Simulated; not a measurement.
**Scatterers in a linear Bi chain**

Which defect blocks the current most, and in which spin?

Program: an electronic-structure code. Level of theory: DFT PBE, plane waves, PAW; relaxation of a chain's period, in the first sound run; inputs show where later runs differ. Results are calculated unless marked as measured.

Report form: the programs' logs are mostly left out.

### 1. Set-up

The cell holds 1 atom: 1 Bi. Its edges and angles: a = 7.500 Å, b = 7.500 Å, c = 2.753 Å, α = 90.0°, β = 90.0°, γ = 90.0°. Vacuum lies along a and b. The structure's axis is c.

### 2. The relaxed wire

Band widths follow the bond lengths, so the chain is relaxed first. The atoms and the third cell vector are free; the box across stays fixed as vacuum. Moments are seeded so that a magnetic state can form if it lies lower. A Fermi-Dirac smearing is set since the result may be a metal. The pressure printed is a third of the stress's trace over the whole box, vacuum included; only the stress along the axis is relaxed.

input.yaml

```yaml
crystal:
  lattice:
    - [7.5, 0.0, 0.0]
    - [0.0, 7.5, 0.0]
    - [0.0, 0.0, 2.7528]
  atoms:
    - { symbol: Bi, position: [0.5, 0.5, 0.0], spin: 0.5 }
magnetization:
  spin_polarized: true
kpoints:
  mp_grid: { grid: [1, 1, 30] }
scf:
  occupations: { method: fermi_dirac, width: 0.05 }
hamiltonian:
  xc: pbe
relax:
  cell: { fix: [a, b, alpha, beta, gamma] }
  max_steps: 60
```

On the command line:

```
$ dft run input.yaml --threads 4 --pin off --max-ram 8192MiB --backend cpu --events-out ev --progress --plain --runs-dir out
```

Elapsed: 6.1 s, on 4 threads of Arm Neoverse V1, shared host; peak memory 0.4 GiB.

Relaxation path:

```csv
step,energy less that of the first step (eV),largest force component (eV/Å),pressure (GPa),volume (Å³)
1,0.0000,0.0000,1.15,154.84
2,-0.0440,0.0000,-0.01,162.39
3,-0.0471,0.0000,0.11,161.15
4,-0.0475,0.0000,0.18,160.60
5*,-0.0478,0.0000,0.18,160.60
```

Relaxation steps marked * repeat the geometry before them on a plane-wave basis chosen anew for their cell, so energy and pressure can jump there.

```csv
cell as run,before,after,change
c (Å),2.753,2.855,+3.7 %
```

Final coordinates:

```xyz
1
Lattice="7.5000 0.0000 0.0000 0.0000 7.5000 0.0000 0.0000 0.0000 2.8551" Properties=species:S:1:pos:R:3
Bi    3.7500    3.7500    0.0000
```

This step gave:

```
energy at zero smearing    : -12395.3813 eV
cell length along the wire : 2.855 Å
```

The cell's length comes to 2.855 Å with no moment.

### 3. The perfect wire

This step: DFT PBE, plane waves, PAW; channels and complex bands of a perfect chain.

At the relaxed period the Bloch states of the perfect chain are found at each energy: those that move forward count the open channels, and those that decay describe how a disturbance dies away inside the wire itself. An energy step of 0.035 eV is under the 0.039 eV that the program asks for its thermal average at 300 K.

input.yaml

```yaml
crystal:
  lattice:
    - [7.5, 0.0, 0.0]
    - [0.0, 7.5, 0.0]
    - [0.0, 0.0, 2.8550739592]
  atoms:
    - { symbol: Bi, position: [0.5, 0.5, 0.0] }
kpoints:
  mp_grid: { grid: [1, 1, 29] }
scf:
  occupations: { method: fermi_dirac, width: 0.05 }
hamiltonian:
  xc: pbe
output:
  transmission:
    e_range: [-2, 2]
    de: 0.035
    kmesh: [1, 1]
    reduced_basis: true
    leads: [[0, 0]]
```

Run time: 8.9 s. Hardware: 4 threads; peak memory 0.44 GiB; 33 s of CPU time.

This step gave:

```yaml
energy_at_zero_smearing: -12395.3682 eV
channels_at_the_energy_nearest_the_fermi_level_one_spin: 3
conductance_of_the_lead_as_this_run_defines_it: 3.000 G₀
band_gap: 0 eV
```

Open channels of the lead, one spin against energy, zero at the Fermi level:

```csv
energy (eV),"open channels of the lead, one spin"
-2.000,1
-1.895,1
-1.790,1
-1.685,1
-1.615,1
-1.510,3
-1.405,3
-1.300,3
-1.195,3
-1.090,3
-0.985,3
-0.915,3
-0.810,3
-0.705,3
-0.600,3
-0.495,3
-0.390,3
-0.285,3
-0.215,3
-0.110,3
-0.005,3
0.100,3
0.205,3
0.310,3
0.415,3
0.485,3
0.590,3
0.695,3
0.800,3
0.905,3
1.010,3
1.115,3
1.185,3
1.290,3
1.395,3
1.500,3
1.605,3
1.710,3
1.815,3
1.885,3
```

The slowest values at each energy, most degenerate partners merged, listed up to 1.5 1/Å. The Im kz of the slowest decaying states by energy, zero at the Fermi level:

```csv
energy (eV),decay 1 (Å⁻¹),decay 2 (Å⁻¹),decay 3 (Å⁻¹),decay 4 (Å⁻¹)
-2.0000,0.325,1.16,1.32,1.40
-1.7550,0.228,1.13,1.30,1.38
-1.5100,1.10,1.27,1.37,1.44
-1.2650,1.07,1.24,1.35,1.41
-0.9850,1.03,1.21,1.32,1.38
-0.7400,0.997,1.19,1.30,1.36
-0.4950,0.963,1.16,1.28,1.33
-0.2500,0.928,1.13,1.26,1.31
-0.0050,0.891,1.10,1.24,1.28
0.2400,0.853,1.07,1.21,1.25
0.4850,0.813,1.04,1.19,1.23
0.7650,0.765,1.00,1.16,1.19
1.0100,0.720,0.967,1.14,1.16
1.2550,0.672,0.932,1.11,1.13
1.5000,0.621,0.895,1.09,1.10
1.7450,0.565,0.858,1.06,1.07
```

By hand: the program gives 4.1323 × 10^14 S/m² over the cell's cross-section of 56.25 Å² = 5.625 × 10^-19 m², so one cell conducts 2.324 × 10^-4 S. Divided by G0 = 2e²/h = 7.748 × 10^-5 S this is 3.00 G0, a resistance of 4.30 kΩ.

At the computed energy nearest the Fermi level there are 3 channels a spin, and the thermal average gives 3.00 G₀.

### 4. Transmission, 12 atoms, defect one atom moved sideways, not relaxed

This step: DFT PBE, plane waves, PAW; transmission of a junction in a chain.

System of this step: linear Bi chain, one atom moved sideways, not relaxed. The cell holds 12 atoms: 12 Bi. Its edges and angles: a = 7.500 Å, b = 7.500 Å, c = 34.261 Å, α = 90.0°, β = 90.0°, γ = 90.0°. Regions: held atoms, 8 atoms (8 Bi); free atoms, 4 atoms (4 Bi). Vacuum lies along a and b. The structure's axis is c.

The cell is now read as a scatterer between two semi-infinite leads, named by two sites one period apart. The scattering states in its self-consistent potential are matched to the leads' states at each energy. One point across is taken, as for a wire in vacuum.

input.yaml

```yaml
crystal:
  lattice:
    - [7.5, 0.0, 0.0]
    - [0.0, 7.5, 0.0]
    - [0.0, 0.0, 34.2608875108]
  atoms:
    - { symbol: Bi, position: [0.5, 0.5, 0.0] }
    - { symbol: Bi, position: [0.5, 0.5, 0.083333333] }
    - { symbol: Bi, position: [0.5, 0.5, 0.166666667] }
    - { symbol: Bi, position: [0.5, 0.5, 0.25] }
    - { symbol: Bi, position: [0.5, 0.5, 0.333333333] }
    - { symbol: Bi, position: [0.5, 0.5, 0.416666667] }
    - { symbol: Bi, position: [0.606666667, 0.5, 0.5] }
    - { symbol: Bi, position: [0.5, 0.5, 0.583333333] }
    - { symbol: Bi, position: [0.5, 0.5, 0.666666667] }
    - { symbol: Bi, position: [0.5, 0.5, 0.75] }
    - { symbol: Bi, position: [0.5, 0.5, 0.833333333] }
    - { symbol: Bi, position: [0.5, 0.5, 0.916666667] }
kpoints:
  mp_grid: { grid: [1, 1, 4] }
scf:
  occupations: { method: fermi_dirac, width: 0.05 }
hamiltonian:
  xc: pbe
output:
  transmission:
    e_range: [-2, 2]
    de: 0.035
    kmesh: [1, 1]
    reduced_basis: true
    leads: [[11, 0]]
  dos: { projected: true, e_range: [-4, 3] }
  write_potential: true
  write_density: true
  volumetric_format: npy
  elf: true
```

Elapsed: 51 s, on 4 threads; peak memory 2.5 GiB; 3.1 min of CPU time.

Numbers from this step:

| Item | Value |
| --- | --- |
| energy at zero smearing | -148744.5622 eV |
| transmission at the energy nearest the Fermi level, one spin | 2.970 |
| step of the lead's Hamiltonian | 8.6 meV |
| conductance of the junction | 2.969 G₀ |

Table of transmission, one spin by energy, zero at the Fermi level:

```csv
energy (eV),"transmission, one spin"
-2.00,0.890
-1.90,0.888
-1.79,0.884
-1.69,0.877
-1.58,0.864
-1.48,1.51
-1.37,1.95
-1.23,2.28
-1.12,2.45
-1.02,2.58
-0.92,2.68
-0.81,2.75
-0.70,2.82
-0.60,2.87
-0.49,2.91
-0.39,2.94
-0.28,2.95
-0.18,2.96
-0.07,2.97
-0.04,2.97
-0.01,2.97
0.07,2.97
0.17,2.96
0.28,2.95
0.38,2.92
0.48,2.89
0.59,2.86
0.69,2.82
0.80,2.78
0.91,2.74
1.01,2.69
1.11,2.64
1.22,2.57
1.36,2.45
1.47,2.34
1.57,2.22
1.68,2.05
1.78,1.80
1.89,0.996
1.99,0.993
```

Table of open channels of the lead, one spin by energy, zero at the Fermi level:

energy (eV), open channels of the lead, one spin and a bar from the least value:
```
    -2.00       1.00 
    -1.90       1.00 
    -1.79       1.00 
    -1.69       1.00 
    -1.58       1.00 
    -1.48       3.00 ##############################
    -1.37       3.00 ##############################
    -1.23       3.00 ##############################
    -1.12       3.00 ##############################
    -1.02       3.00 ##############################
    -0.92       3.00 ##############################
    -0.81       3.00 ##############################
    -0.70       3.00 ##############################
    -0.60       3.00 ##############################
    -0.49       3.00 ##############################
    -0.39       3.00 ##############################
    -0.28       3.00 ##############################
    -0.18       3.00 ##############################
    -0.07       3.00 ##############################
    -0.01       3.00 ##############################
     0.07       3.00 ##############################
     0.17       3.00 ##############################
     0.28       3.00 ##############################
     0.38       3.00 ##############################
     0.48       3.00 ##############################
     0.59       3.00 ##############################
     0.69       3.00 ##############################
     0.80       3.00 ##############################
     0.91       3.00 ##############################
     1.01       3.00 ##############################
     1.11       3.00 ##############################
     1.22       3.00 ##############################
     1.36       3.00 ##############################
     1.47       3.00 ##############################
     1.57       3.00 ##############################
     1.68       3.00 ##############################
     1.78       3.00 ##############################
     1.89       1.00 
     1.99       1.00
```

Projected DOS an atom over height of the atomic layer and energy from the Fermi level. Layers: Bi Bi Bi Bi Bi Bi Bi Bi Bi Bi Bi Bi (hydrogen named only where alone); broadened by a Gaussian of 0.15 eV, since few k-points sample the long cell.

Ten even steps from '_' (0.09 states/eV) to '@' (2.49 states/eV), each cell a mean:
```
------==++==--==++==----
==--::--====--====--::--
::----::::------::::----
::----::--======--::----
--::----::--==--::----::
------------==----------
--==--==--======--==--==
------==----++----==----
==--====--==**==--====--
====++====++++++====++==
******++####++####++****
%%%%@@@@@@##++##@@@@@@%%
++****++==------==++****
____________..__________
________________________
____________..__________
________________________
________________________
______......__......____
______....______....____
........__________......
________________________
```
Columns: height of the atomic layer (Å) from 0 to 31.4; rows upwards: energy from the Fermi level (eV) from -3.98 to 1.47.

ELF in the ca plane at fractional y = 0.500, with atoms of Bi within 0.2 Å of it. It is the smooth field of the valence electrons, not physical close to the nuclei.

Ten even steps from '0' (0.00) to '9' (0.54), each cell a mean:
```
10000000000000000000000000000000000000000000
31000000000000000000000000000000000000000000
53111221111122111112222111122211111222111112
74334554333455432234554323345543234555432345
86457876555788754467887544678865456888654568
86678998767999976679999766899987568999866789
76678888878888887788888877888887678888876888
76777777777877877778778777787887778878777787
66774357767733676676336766753477677535776774
66762327667523376673324766723257666242666751
77762137667622476674225766731267667313766762
77887677767766777677667777776677677767777776
67888888778888887788888877888887778888877888
46899998768999986689999867899997678999876799
24689997556899865568998655789986567999765689
12356765434566543346666433566654345676543456
00123332222333321123333222233322122333221223
00000110000111100001111000011100000111000001
00000000000000000000000000000000000000000000
00000000000000000000000000000000000000000000
```
Columns run along c (16.0 Å, from fractional 0.53 to 1.00 of the cell), rows up along a (7.5 Å). Atoms in or near the plane, at fractional coordinates: Bi at (0.58, 0.50), Bi at (0.67, 0.50), Bi at (0.75, 0.50), Bi at (0.83, 0.50), Bi at (0.92, 0.50).

Electrostatic potential energy in the ca plane at fractional y = 0.500, with atoms of Bi within 0.2 Å of it. With pseudopotentials it is smooth inside the atoms' cores, unlike the true potential.

Ten even steps from '0' (-92 eV) to '9' (3 eV), each cell a mean:
```
99999999999999999999999999999999999999999999
99999999999999999999999999999999999999999999
99999999999999999999999999999999999999999999
99999999999999999999999999999999999999999999
99999999999999999999999999999999999999999999
99999999999999999999999999999999999999999999
89999899999988999999889999998899999989999998
89986678999766789987667999876689998666899986
89851027898411379973114898731158986202689851
99730005887200168861002788500037884000488730
99840016897300268872003798610048985000589840
99874358998643689986346899853478997434799874
99988789999888899998888999988889999878999988
99999999999999999999999999999999999999999999
99999999999999999999999999999999999999999999
99999999999999999999999999999999999999999999
99999999999999999999999999999999999999999999
99999999999999999999999999999999999999999999
99999999999999999999999999999999999999999999
99999999999999999999999999999999999999999999
```
Columns run along c (16.0 Å, from fractional 0.53 to 1.00 of the cell; values clipped at the 3rd and 97th percentile), rows up along a (7.5 Å). Atoms in or near the plane, at fractional coordinates: Bi at (0.58, 0.50), Bi at (0.67, 0.50), Bi at (0.75, 0.50), Bi at (0.83, 0.50), Bi at (0.92, 0.50).

Valence density in the ca plane at fractional y = 0.500, with atoms of Bi within 0.2 Å of it. It is the smooth field of the valence electrons, not physical close to the nuclei.

Values in e/Å³, 11 rows by 16 columns, each cell a mean:
```
0.0 0.0 0.0 0.0 0.0 0.0 0.0 0.0 0.0 0.0 0.0 0.0 0.0 0.0 0.0 0.0
0.0 0.0 0.0 0.0 0.0 0.0 0.0 0.0 0.0 0.0 0.0 0.0 0.0 0.0 0.0 0.0
0.1 0.0 0.0 0.0 0.0 0.0 0.0 0.0 0.0 0.0 0.0 0.0 0.0 0.0 0.0 0.0
0.2 0.3 0.2 0.1 0.3 0.2 0.1 0.3 0.2 0.1 0.3 0.1 0.2 0.3 0.1 0.2
0.4 2.4 2.0 0.4 2.9 1.4 0.5 3.2 0.9 0.8 3.3 0.6 1.3 3.0 0.4 1.8
0.3 4.5 3.8 0.6 5.5 2.7 0.9 6.1 1.8 1.6 6.2 1.0 2.4 5.7 0.6 3.5
0.1 1.4 1.2 0.3 1.7 0.8 0.4 1.9 0.6 0.5 1.9 0.4 0.8 1.8 0.3 1.1
0.0 0.1 0.1 0.1 0.1 0.1 0.1 0.2 0.1 0.1 0.2 0.1 0.1 0.2 0.1 0.1
0.0 0.0 0.0 0.0 0.0 0.0 0.0 0.0 0.0 0.0 0.0 0.0 0.0 0.0 0.0 0.0
0.0 0.0 0.0 0.0 0.0 0.0 0.0 0.0 0.0 0.0 0.0 0.0 0.0 0.0 0.0 0.0
0.0 0.0 0.0 0.0 0.0 0.0 0.0 0.0 0.0 0.0 0.0 0.0 0.0 0.0 0.0 0.0
```
Columns run along c (16.0 Å, from fractional 0.53 to 1.00 of the cell), rows up along a (7.5 Å). Atoms in or near the plane, at fractional coordinates: Bi at (0.58, 0.50), Bi at (0.67, 0.50), Bi at (0.75, 0.50), Bi at (0.83, 0.50), Bi at (0.92, 0.50).

By hand: the program gives 4.0898 × 10^14 S/m² over the cell's cross-section of 56.25 Å² = 5.625 × 10^-19 m², so one cell conducts 2.301 × 10^-4 S. Divided by G0 = 2e²/h = 7.748 × 10^-5 S this is 2.97 G0, a resistance of 4.35 kΩ.

The conductance is 2.97 G₀, with 3 channels a spin open in the lead. The lead's Hamiltonian steps by 8.6 meV, which the program lets pass, though it counts in the error estimate.

(Continued in part 2 of 3.)

[Logs are printed without paths, hosts, clocks, repeated set-up lines and the standing remarks that a program may print on its own settings, such as how far it seeks lower states.]

[Hosts, paths, dates, database ids (printed as entryN), source tags and the programs' standing remarks are cut or masked in the printed files.]
